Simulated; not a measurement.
# Al wire along [100], 5 atoms a period: bands by functional and under strain, part 2 of 3

Wanted: the relaxed geometry and the bands of the Al wire along [100], 5 atoms a period.

DFT PBE, plane waves, PAW; relaxation of a wire's period (the session's first sound run).

So far. Step 2 (Relaxing the period): The cell's length comes to 3.750 Å with spin left out.

## Step 3: The wire at its relaxed period

This step: DFT PBE, plane waves, PAW; channels and complex bands of a perfect wire.

At the relaxed period the Bloch states of the perfect wire are found at each energy: those that move forward count the open channels, and those that decay describe how a disturbance dies away inside the wire itself. An energy step of 0.035 eV is under the 0.039 eV that the program asks for its thermal average at 300 K.

input.yaml

```yaml
crystal:
  lattice:
    - [10.84, 0.0, 0.0]
    - [0.0, 10.84, 0.0]
    - [0.0, 0.0, 3.7496837359]
  atoms:
    - { symbol: Al, position: [0.5, 0.5, 0.0] }
    - { symbol: Al, position: [0.320362545, 0.5, 0.5] }
    - { symbol: Al, position: [0.5, 0.320362545, 0.5] }
    - { symbol: Al, position: [0.5, 0.679637455, 0.5] }
    - { symbol: Al, position: [0.679637455, 0.5, 0.5] }
kpoints:
  mp_grid: { grid: [1, 1, 22] }
  band_path: { path: ["Γ", Z], npoints: 50 }
scf:
  occupations: { method: fermi_dirac, width: 0.05 }
hamiltonian:
  xc: pbe
output:
  transmission:
    e_range: [-2, 2]
    de: 0.035
    kmesh: [1, 1]
    reduced_basis: true
    leads: [[0, 0]]
  dos: { e_range: [-5, 4] }
  write_potential: true
  write_density: true
  volumetric_format: npy
  elf: true
```

Run with:

```sh
> dft run input.yaml --threads 8 --pin off --max-ram 16384MiB --backend cpu --events-out ev --progress --plain --runs-dir out
```

Numbers of over 12 decimals in the logs are rounded to 6 here.

Log:

```text
[...]
Crystal: 5 atoms, lattice volume = 440.609 Å³
Basis set: ecut = 420 eV, 8629 PW (Γ)
Bands: 13, of which v1, the nominal top of the filled ones, is band 8 counted from 1 (7 counted from 0)
Symmetry: 16 space group operations
[...]
k-points: 12 of 22
[...]
SCF iter   1: F=—  HF=-2682.408745 eV  |F-HF|=—  |Δ(HF+E_count)|=         —  Δρ=1.56e-3  dr2=2.46e-2  ethr=1.77e-3  ⟨swp⟩=9.8  Hψ=1255  notcnv=0
[...]
SCF iter   6: F=-2682.415404 eV  HF=-2682.415404 eV  |F-HF|=1.12e-8  |Δ(HF+E_count)|=   1.05e-7  Δρ=2.15e-6  dr2=5.22e-8  ethr=6.67e-10  ⟨swp⟩=6.1  Hψ=676  notcnv=0
SCF 1 converged in 6 iterations: F = -2682.415404 eV  dr2 = 5.22e-8
[...]
NSCF: frozen V_eff on 51 k-points
transmission: 5 of 30 steps passed
transmission: 10 of 30 steps passed
[...]
transmission: 30 of 30 steps passed
WARN: The output density's exchange-correlation potential varies sharply where the density is thin. Do not read a vacuum level from v_tot or v_xc, or from such a field of the output density. On a cell that repeats whose density bears no net charge and no dipole along the vacuum's axis use v_es (v_loc + v_h of the components); under efield.dipole_correction with no amplitude use v_es + v_field, which holds any externa [...]
SCF converged after 6 iterations
Free energy (F): -2682.415404 eV
[...]
Internal energy: -2682.397802 eV  (E = F + TS)
E sigma→0 (E₀):  -2682.406603 eV
Entropy (-TS):   -0.017602 eV (-3.520 meV/atom)
Fermi energy:    -1.882511 eV
[...]
--- Band table (eV; the first three rows and the last of 12) ---
  k-point 0: bands = [... 4 lower, -3.6966, -2.9290, -1.5036, -1.3946, -1.3946, 0.4421, 0.4421, 0.7640, ... 1 higher]
  k-point 1: bands = [... 4 lower, -3.6792, -2.9120, -1.7876, -1.3779, -1.3779, 0.4407, 0.4407, 1.0820, ... 1 higher]
  k-point 2: bands = [... 4 lower, -3.6288, -2.8613, -2.3904, -1.3281, -1.3281, 0.3921, 0.3921, 1.1904, ... 1 higher]
  k-point 11: bands = [... 4 lower, -3.6973, -3.6973, -2.6348, -2.2577, -1.6849, -0.7098, -0.0438, -0.0438, ... 1 higher]
--- Transmission ---
  basis      : 1041 plane waves across, 5 finite elements along
  points     : 1, standing for a mesh of 1 x 1
  filling    : by the input's occupations and mesh, since the crystals that have channels conduct as metals do. If one of these is a semiconductor, that mesh has misplaced its level
  energies   : 115 from -2.000000 to 1.990000 eV about the Fermi level, 0.035000 eV apart; the leads are filled to 0.000000 eV, and channels, transmission and decay are at -0.005000 eV
  crystal 0  : Al5, at the sites [0, 0], period 3.7497 Å: whole cells are its period
    offset         : up to 0.0000 Å between an atom of the period and one for which it stands
    filled         : 45.7 meV over the level at which it is neutral
    channels       : 4.000000e0 a spin
    conductance    : 2.6372e14 S/m² at 300 K; may be off by some 0.0 % by where its bands' edges are placed, 0.0 % from the distance to neutral
```

Run time: 48 s. Hardware: 8 threads of Arm Neoverse V2, shared host; peak memory 1.6 GiB.

In the SCF lines HF is the Harris–Foulkes energy and dr2 the Hartree energy of the density residual, in eV; the loop may stop once dr2 is under the threshold and the program's other checks hold. Hψ counts applications of the Hamiltonian.

Numbers from this step:

| Property | Result |
| --- | --- |
| energy at zero smearing | -2682.4066 eV |
| channels at the energy nearest the Fermi level, one spin | 4 |
| conductance of the lead as this run defines it | 4.000 G₀ |
| band gap | 0 eV |

Open channels of the lead, one spin against energy, zero at the Fermi level:

```csv
energy (eV),"open channels of the lead, one spin"
-2.000,2
-1.790,5
-1.615,3
-1.405,5
-1.195,5
-0.985,6
-0.810,6
-0.600,5
-0.390,5
-0.215,4
-0.005,4
0.205,3
0.415,2
0.590,4
0.800,0
1.010,0
1.185,5
1.395,5
1.605,5
1.815,5
```

The slowest values at each energy, most degenerate partners merged, listed up to 1.5 1/Å. Im kz of the slowest decaying states against energy, zero at the Fermi level:

```csv
energy (eV),decay 1 (Å⁻¹),decay 2 (Å⁻¹),decay 3 (Å⁻¹),decay 4 (Å⁻¹)
-2.000,0.0864,0.244,0.553,0.875
-1.790,0.491,0.839,1.09,1.17
-1.615,0.0316,0.431,0.807,1.07
-1.405,0.345,0.768,1.04,1.13
-1.195,0.224,0.726,1.01,1.11
-0.985,0.681,0.986,1.08,1.08
-0.810,0.641,0.961,1.06,1.06
-0.600,0.0957,0.589,0.930,1.03
-0.390,0.135,0.531,0.899,1.01
-0.215,0.122,0.152,0.477,0.871
-0.005,0.162,0.173,0.402,0.837
0.205,0.0318,0.163,0.202,0.307
0.415,0.0253,0.157,0.157,0.159
0.590,0.0583,0.145,0.203,0.227
0.800,0.0288,0.0775,0.123,0.231
1.010,0.0136,0.0854,0.0889,0.229
1.185,0.0945,0.224,0.268,0.605
1.395,0.0977,0.213,0.275,0.553
1.605,0.0975,0.198,0.278,0.495
1.815,0.0938,0.176,0.277,0.427
```

Electronic bands along the path, in eV, zero at the Fermi level:

```csv
point,band 4,band 5,band 6,band 7,band 8,band 9,band 10,band 11
Γ,-2.43,-1.81,-1.05,0.38,0.49,0.49,2.32,2.32
halfway,-2.93,-1.85,-1.26,-0.56,0.43,0.43,1.05,1.05
Z,-3.61,-1.81,-1.81,-0.75,-0.38,0.20,1.17,1.84
```

Electrostatic potential energy in the ca plane at fractional y = 0.500, with atoms of Al within 0.2 Å of it. With pseudopotentials it is smooth inside the atoms' cores, unlike the true potential.

Values in eV, 24 rows by 14 columns, each cell a mean:
```
  2   2   2   2   2   2   2   2   2   2   2   2   2   2
  2   2   2   2   2   2   2   2   2   2   2   2   2   2
  2   2   2   2   2   2   2   2   2   2   2   2   2   2
  2   2   2   2   1   1   1   1   1   1   1   2   2   2
  2   2   1   0   0  -2  -2  -3  -2  -1   0   1   1   2
  1   1   0  -2  -5 -10 -13 -14 -13  -8  -4  -1   0   1
  1   0  -1  -6 -14 -19 -16 -15 -18 -19 -12  -4  -1   1
  1   0  -2  -9 -18 -17  -9  -7 -11 -19 -16  -6  -2   0
 -1  -1  -2  -6 -14 -18 -17 -15 -17 -18 -12  -5  -2  -1
 -9  -8  -6  -5  -6  -9 -12 -13 -11  -8  -5  -5  -6  -8
-18 -19 -17  -9  -4  -2  -2  -2  -2  -3  -5 -12 -18 -18
 -7 -11 -19 -15  -6  -2   0   0   0  -2  -7 -17 -17 -10
-11 -15 -19 -13  -5  -2  -1   0  -1  -2  -6 -16 -18 -14
-17 -16 -12  -6  -4  -4  -5  -5  -5  -4  -4  -8 -13 -16
 -4  -4  -3  -5  -9 -14 -17 -18 -17 -13  -8  -4  -3  -4
  0   0  -2  -8 -16 -18 -12 -10 -14 -19 -15  -5  -2   0
  1   0  -2  -8 -17 -18 -10  -8 -12 -19 -15  -6  -1   0
  1   1  -1  -4 -10 -17 -19 -18 -19 -15  -9  -3   0   1
  2   1   1  -1  -3  -5  -7  -8  -7  -4  -2   0   1   1
  2   2   1   1   1   0  -1  -1   0   0   1   1   2   2
  2   2   2   2   2   1   1   1   1   2   2   2   2   2
  2   2   2   2   2   2   2   2   2   2   2   2   2   2
  2   2   2   2   2   2   2   2   2   2   2   2   2   2
  2   2   2   2   2   2   2   2   2   2   2   2   2   2
```
Columns run along c (3.7 Å; values clipped at the 3rd and 97th percentile), rows up along a (10.8 Å). Atoms in or near the plane, at fractional coordinates: Al at (0.00, 0.50), Al at (0.50, 0.32), Al at (0.50, 0.68).

Valence density in the ca plane at fractional y = 0.500, with atoms of Al within 0.2 Å of it. It is the smooth field of the valence electrons, not physical close to the nuclei.

Values in e/Å³, 24 rows by 14 columns, each cell a mean:
```
0.00 0.00 0.00 0.00 0.00 0.00 0.00 0.00 0.00 0.00 0.00 0.00 0.00 0.00
0.00 0.00 0.00 0.00 0.00 0.00 0.00 0.00 0.00 0.00 0.00 0.00 0.00 0.00
0.00 0.00 0.00 0.01 0.01 0.01 0.01 0.01 0.01 0.01 0.01 0.00 0.00 0.00
0.01 0.01 0.01 0.02 0.02 0.03 0.03 0.03 0.03 0.02 0.02 0.01 0.01 0.01
0.02 0.02 0.03 0.04 0.06 0.08 0.09 0.09 0.09 0.07 0.05 0.04 0.03 0.02
0.03 0.04 0.06 0.09 0.12 0.15 0.16 0.16 0.16 0.14 0.11 0.08 0.05 0.04
0.06 0.07 0.10 0.14 0.16 0.15 0.12 0.11 0.13 0.15 0.16 0.13 0.09 0.07
0.09 0.10 0.14 0.18 0.18 0.12 0.08 0.08 0.09 0.14 0.18 0.17 0.13 0.10
0.13 0.15 0.17 0.21 0.21 0.18 0.13 0.12 0.14 0.19 0.22 0.20 0.16 0.14
0.19 0.20 0.21 0.23 0.23 0.23 0.21 0.20 0.21 0.23 0.23 0.22 0.21 0.19
0.13 0.16 0.21 0.24 0.23 0.21 0.19 0.19 0.20 0.22 0.24 0.24 0.20 0.15
0.07 0.09 0.15 0.23 0.24 0.20 0.17 0.17 0.18 0.21 0.24 0.22 0.13 0.08
0.09 0.11 0.17 0.24 0.23 0.20 0.18 0.17 0.18 0.21 0.24 0.23 0.16 0.10
0.17 0.19 0.22 0.24 0.23 0.22 0.21 0.20 0.21 0.22 0.24 0.24 0.22 0.18
0.17 0.17 0.19 0.22 0.23 0.22 0.19 0.17 0.19 0.22 0.23 0.21 0.19 0.17
0.11 0.13 0.15 0.19 0.20 0.15 0.10 0.09 0.11 0.16 0.20 0.18 0.15 0.12
0.08 0.09 0.12 0.16 0.17 0.13 0.09 0.08 0.10 0.14 0.17 0.15 0.11 0.09
0.05 0.06 0.08 0.12 0.15 0.16 0.15 0.14 0.15 0.16 0.15 0.11 0.07 0.05
0.03 0.03 0.04 0.07 0.09 0.12 0.13 0.14 0.13 0.11 0.09 0.06 0.04 0.03
0.01 0.01 0.02 0.03 0.04 0.05 0.06 0.06 0.06 0.05 0.04 0.02 0.02 0.01
0.00 0.01 0.01 0.01 0.01 0.02 0.02 0.02 0.02 0.02 0.01 0.01 0.01 0.01
0.00 0.00 0.00 0.00 0.00 0.00 0.01 0.01 0.01 0.00 0.00 0.00 0.00 0.00
0.00 0.00 0.00 0.00 0.00 0.00 0.00 0.00 0.00 0.00 0.00 0.00 0.00 0.00
0.00 0.00 0.00 0.00 0.00 0.00 0.00 0.00 0.00 0.00 0.00 0.00 0.00 0.00
```
Columns run along c (3.7 Å), rows up along a (10.8 Å). Atoms in or near the plane, at fractional coordinates: Al at (0.00, 0.50), Al at (0.50, 0.32), Al at (0.50, 0.68).

ELF in the ca plane at fractional y = 0.500, with atoms of Al within 0.2 Å of it. It is the smooth field of the valence electrons, not physical close to the nuclei.

Values, 24 rows by 14 columns, each cell a mean:
```
0.00 0.00 0.01 0.02 0.05 0.08 0.10 0.11 0.10 0.07 0.04 0.02 0.01 0.00
0.01 0.01 0.02 0.08 0.17 0.29 0.38 0.40 0.36 0.26 0.15 0.06 0.02 0.01
0.01 0.03 0.08 0.24 0.44 0.62 0.71 0.73 0.69 0.58 0.40 0.17 0.06 0.02
0.04 0.07 0.21 0.51 0.73 0.85 0.89 0.90 0.88 0.82 0.69 0.41 0.17 0.06
0.10 0.17 0.42 0.73 0.87 0.93 0.95 0.96 0.95 0.92 0.85 0.65 0.34 0.15
0.19 0.32 0.59 0.83 0.91 0.93 0.92 0.91 0.92 0.93 0.90 0.77 0.52 0.27
0.31 0.44 0.67 0.83 0.81 0.59 0.42 0.44 0.44 0.66 0.83 0.79 0.61 0.40
0.43 0.52 0.67 0.77 0.61 0.21 0.40 0.62 0.29 0.29 0.67 0.76 0.63 0.48
0.53 0.58 0.66 0.72 0.65 0.37 0.15 0.14 0.18 0.45 0.69 0.71 0.64 0.56
0.57 0.63 0.69 0.70 0.67 0.58 0.44 0.39 0.48 0.61 0.68 0.70 0.67 0.61
0.17 0.27 0.52 0.69 0.65 0.55 0.45 0.42 0.47 0.58 0.67 0.66 0.45 0.23
0.24 0.09 0.20 0.60 0.66 0.55 0.43 0.40 0.46 0.59 0.67 0.50 0.13 0.13
0.13 0.10 0.30 0.64 0.66 0.55 0.44 0.40 0.46 0.58 0.67 0.56 0.23 0.10
0.37 0.48 0.64 0.70 0.65 0.57 0.47 0.45 0.50 0.59 0.67 0.70 0.61 0.45
0.58 0.62 0.67 0.71 0.68 0.53 0.32 0.25 0.37 0.58 0.70 0.70 0.66 0.61
0.48 0.55 0.66 0.74 0.61 0.25 0.20 0.32 0.16 0.34 0.67 0.73 0.63 0.53
0.38 0.49 0.67 0.79 0.67 0.30 0.39 0.56 0.31 0.39 0.72 0.78 0.63 0.45
0.26 0.39 0.64 0.84 0.88 0.81 0.67 0.63 0.71 0.84 0.88 0.79 0.58 0.35
0.14 0.25 0.52 0.80 0.90 0.94 0.95 0.95 0.95 0.93 0.89 0.73 0.45 0.21
0.07 0.12 0.32 0.65 0.83 0.91 0.93 0.94 0.93 0.89 0.80 0.55 0.26 0.10
0.02 0.05 0.14 0.38 0.62 0.77 0.84 0.85 0.82 0.74 0.58 0.29 0.11 0.04
0.01 0.02 0.05 0.15 0.31 0.48 0.58 0.60 0.56 0.43 0.27 0.11 0.04 0.01
0.00 0.01 0.01 0.04 0.10 0.17 0.23 0.25 0.22 0.15 0.09 0.03 0.01 0.00
0.00 0.00 0.01 0.01 0.03 0.05 0.06 0.07 0.06 0.04 0.03 0.01 0.00 0.00
```
Columns run along c (3.7 Å), rows up along a (10.8 Å). Atoms in or near the plane, at fractional coordinates: Al at (0.00, 0.50), Al at (0.50, 0.32), Al at (0.50, 0.68).

By hand: the program gives 2.6372 × 10^14 S/m² over the cell's cross-section of 117.51 Å² = 1.175 × 10^-18 m², so one cell conducts 3.099 × 10^-4 S. Divided by G0 = 2e²/h = 7.748 × 10^-5 S this is 4.00 G0, a resistance of 3.23 kΩ.

At the computed energy nearest the Fermi level there are 4 channels a spin, and the thermal average gives 4.00 G₀.

## Step 4: Levels at the same atoms, level LDA, cutoff 420 eV

This step: DFT LDA, plane waves, PAW; bands of a perfect wire at the PBE geometry.

The atoms stay at the PBE geometry and the functional changes. At fixed atoms LDA and the gradient-corrected functionals usually give like bands; this run checks that. Against the first PBE run of this kind, the mesh along the wire has 17 points against 22.

input.yaml, the sections that differ from step 3:

```yaml
kpoints:
  mp_grid: { grid: [1, 1, 17] }
  band_path: { path: ["Γ", Z], npoints: 50 }
hamiltonian:
  xc: lda
# crystal, scf: as in step 3
# output: removed
```

Log:

```text
[...]
Crystal: 5 atoms, lattice volume = 440.609 Å³
Basis set: ecut = 420 eV, 8629 PW (Γ)
Bands: 13, of which v1, the nominal top of the filled ones, is band 8 counted from 1 (7 counted from 0)
Symmetry: 16 space group operations
[...]
k-points: 9 of 17
[...]
SCF iter   1: F=—  HF=-2558.530274 eV  |F-HF|=—  |Δ(HF+E_count)|=         —  Δρ=1.86e-3  dr2=3.19e-2  ethr=1.77e-3  ⟨swp⟩=9.8  Hψ=973  notcnv=0
[...]
SCF iter   7: F=-2558.530612 eV  HF=-2558.530612 eV  |F-HF|=1.92e-9  |Δ(HF+E_count)|=   3.86e-8  Δρ=6.60e-7  dr2=3.56e-9  ethr=6.67e-10  ⟨swp⟩=4.1  Hψ=409  notcnv=0
SCF 1 converged in 7 iterations: F = -2558.530612 eV  dr2 = 3.56e-9
[...]
SCF converged after 7 iterations
Free energy (F): -2558.530612 eV
[...]
Internal energy: -2558.498812 eV  (E = F + TS)
E sigma→0 (E₀):  -2558.514712 eV
Entropy (-TS):   -0.031800 eV (-6.360 meV/atom)
Fermi energy:    -2.072200 eV
[...]
--- Band table (eV; the first three rows and the last of 9) ---
  k-point 0: bands = [... 4 lower, -3.8291, -3.0491, -1.6154, -1.5223, -1.5223, 0.2805, 0.2805, 0.6131, ... 1 higher]
  k-point 1: bands = [... 4 lower, -3.8005, -3.0207, -2.0607, -1.4941, -1.4941, 0.2800, 0.2800, 1.1116, ... 1 higher]
  k-point 2: bands = [... 4 lower, -3.7227, -2.9365, -2.8969, -1.4113, -1.4113, 0.1309, 0.1309, 0.8216, ... 1 higher]
  k-point 8: bands = [... 4 lower, -3.7347, -3.7347, -2.8275, -2.3925, -1.8228, -0.7815, -0.1846, -0.1846, ... 1 higher]
```

Wall time 2.2 s (8 threads); peak memory 0.73 GiB; 11 s of CPU time.

Numbers from this step:

* energy at zero smearing: -2558.5147 eV

Electronic bands along the path, in eV, zero at the Fermi level:

```csv
point,band 4,band 5,band 6,band 7,band 8,band 9,band 10,band 11
Γ,-2.39,-1.76,-0.98,0.46,0.55,0.55,2.35,2.35
halfway,-2.85,-1.81,-1.20,-0.49,0.51,0.51,1.11,1.11
Z,-3.56,-1.72,-1.72,-0.72,-0.30,0.27,1.24,1.91
```

Bands cross the Fermi level, as under PBE at the relaxed period.

## Step 5: Another level of theory, level PBEsol, cutoff 420 eV

This step: DFT PBEsol, plane waves, PAW; bands of a perfect wire at the PBE geometry.

The atoms stay at the PBE geometry and the functional changes. At fixed atoms LDA and the gradient-corrected functionals usually give like bands; this run checks that. Against the first PBE run of this kind, the mesh along the wire has 17 points against 22.

input.yaml: that of step 4 with these lines changed.

```diff
@@ -17,2 +17,2 @@
 hamiltonian:
-  xc: lda
+  xc: pbesol
```

Log:

```text
[...]
Crystal: 5 atoms, lattice volume = 440.609 Å³
Basis set: ecut = 420 eV, 8629 PW (Γ)
Bands: 13, of which v1, the nominal top of the filled ones, is band 8 counted from 1 (7 counted from 0)
Symmetry: 16 space group operations
[...]
k-points: 9 of 17
[...]
--- Band table (eV; the first three rows and the last of 9) ---
  k-point 0: bands = [... 4 lower, -3.7117, -2.9657, -1.5077, -1.4087, -1.4087, 0.4188, 0.4188, 0.7414, ... 1 higher]
  k-point 1: bands = [... 4 lower, -3.6824, -2.9371, -1.9537, -1.3804, -1.3804, 0.4144, 0.4144, 1.2438, ... 1 higher]
  k-point 2: bands = [... 4 lower, -3.6001, -2.8524, -2.7956, -1.2973, -1.2973, 0.2457, 0.2457, 0.9680, ... 1 higher]
  k-point 8: bands = [... 4 lower, -3.6575, -3.6575, -2.6617, -2.2857, -1.7290, -0.6835, -0.0712, -0.0712, ... 1 higher]
[key lines of the parts left out:]
SCF converged after 7 iterations
Free energy (F): -2616.928172 eV
Fermi energy:    -1.972655 eV
```

The job ended after 1.9 s (8 threads; peak memory 0.74 GiB; 10 s of CPU time).

Bands cross the Fermi level, as under PBE at the relaxed period.

## Step 6: Levels at the same atoms, level r2SCAN, cutoff 500 eV

This step: DFT r2SCAN, plane waves, PAW; bands of a perfect wire at the PBE geometry.

The atoms stay at the PBE geometry and the functional changes. r2SCAN also reads the kinetic-energy density; it often gives larger moments and wider gaps than PBE, at a higher cost. Against the first PBE run of this kind, the cutoff is 500 eV against 420 and the mesh along the wire has 17 points against 22.

input.yaml: that of step 5 with these lines changed.

```diff
@@ -17,2 +17,2 @@
 hamiltonian:
-  xc: pbesol
+  xc: r2scan
```

Log:

```text
[...]
Crystal: 5 atoms, lattice volume = 440.609 Å³
Basis set: ecut = 500 eV, 11157 PW (Γ), exchange–correlation on 320×320×120 points (64 copies of the dense FFT grid, shifted against one another)
Bands: 13, of which v1, the nominal top of the filled ones, is band 8 counted from 1 (7 counted from 0)
Symmetry: 16 space group operations
[...]
k-points: 9 of 17
[...]
--- Band table (eV; the first three rows and the last of 9) ---
  k-point 0: bands = [... 4 lower, -3.8615, -3.1275, -1.5641, -1.4321, -1.4321, 0.5711, 0.5711, 0.9565, ... 1 higher]
  k-point 1: bands = [... 4 lower, -3.8295, -3.0972, -2.0224, -1.4020, -1.4020, 0.5546, 0.5546, 1.4707, ... 1 higher]
  k-point 2: bands = [... 4 lower, -3.7359, -3.0071, -2.9105, -1.3137, -1.3137, 0.3289, 0.3289, 1.1915, ... 1 higher]
  k-point 8: bands = [... 4 lower, -3.8695, -3.8695, -2.6451, -2.3966, -1.8251, -0.6325, -0.0201, -0.0201, ... 1 higher]
[key lines of the parts left out:]
SCF converged after 7 iterations
Free energy (F): -2696.328325 eV
Fermi energy:    -2.050035 eV
```

Run time: 4.2 s. Hardware: 8 threads; peak memory 1.4 GiB.

Bands cross the Fermi level, as under PBE at the relaxed period.

(Continued in part 3 of 3.)

[Logs are printed without paths, hosts, clocks, repeated set-up lines and the standing remarks that a program may print on its own settings, such as how far it seeks lower states.]

[Hosts, paths, dates, database ids (printed as entryN), source tags and the programs' standing remarks are cut or masked in the printed files.]
